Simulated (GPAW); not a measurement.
Entries from a set of simulations; values are calculated unless marked as measured.

```cif
data_crse2
_symmetry_space_group_name_H-M 'P 1'
_symmetry_Int_Tables_number 1
_cell_length_a 3.2102
_cell_length_b 3.2102
_cell_length_c 17.1495
_cell_angle_alpha 90.000
_cell_angle_beta 90.000
_cell_angle_gamma 120.000
_cell_volume 153.05
loop_
_atom_site_label
_atom_site_type_symbol
_atom_site_fract_x
_atom_site_fract_y
_atom_site_fract_z
_atom_site_occupancy
Se1 Se 0.33333 0.66667 0.40818 1
Cr2 Cr 0.00000 0.00000 0.50000 1
Se3 Se 0.33333 0.66667 0.59182 1
_calc_subject '2H-CrSe2 monolayer: simulated STM images'
_calc_method 'GPAW, PAW setups; slab in vacuum (and 1 further level or step)'
_calc_program 'GPAW 26.7.0'
_calc_settings_of_one_run 'mode pw, cutoff 400 eV, PBE, k mesh (12, 12), fermi-dirac smearing, smearing width 0.05 eV, nbands 160, dipole on, probe 4.8 Å, height 4 Å, vac 7 Å, STM (-2, -1, 1.5) V'
_calc_cost '3 runs, 3 min in all on 1 thread of Intel Xeon Platinum 8488C (Sapphire Rapids), shared host (the runs of this entry)'
_calc_notes 'This run has no spin polarisation, although Cr can carry a moment. The levels nearest the Fermi level on the mesh lie 0.742 eV apart, so the slab is gapped there: the smearing puts the Fermi level inside the gap, and from either face the ionisation energy is the work function plus 0.37 eV. Both are Kohn-Sham levels on the mesh, and semilocal gaps are too small, so the affinity tends to come out too large and the ionisation energy too small. The images are of Tersoff-Hamann type: an s-wave tip, no tip-sample forces, heights closer than in a microscope. The runs had no spin polarisation, so a magnetic state, which thin layers of d-metal atoms can have, wasn’t tested. The layer’s cell and atoms come from the relaxation; spin-orbit coupling and temperature are left out.'
_calc_work_function_both_faces_fermi_level_placed_in_the_gap_by_the_smearing '4.91 eV'
_calc_ionisation_energy_from_the_upper_face_highest_filled_level_on_the_mesh '5.28 eV'
_calc_electron_affinity_from_the_upper_face_lowest_empty_kohn_sham_level_on_the_mesh '4.53 eV'
_calc_dipole_along_the_normal '2.3e-5 e Å, near the numerical noise'
_calc_corrugation_at_minus_2_v '0.187 Å'
_calc_corrugation_at_minus_1_v '0.0971 Å as printed, 0.074 Å or less without short-wave noise'
_calc_corrugation_at_1p5_v '0.0312 Å as printed, 0.020 Å or less without short-wave noise'
```

[Logs are printed without paths, hosts, clocks, repeated set-up lines and the standing remarks that a program may print on its own settings, such as how far it seeks lower states.]

[Hosts, paths, dates, database ids (printed as entryN), source tags and the programs' standing remarks are cut or masked in the printed files.]
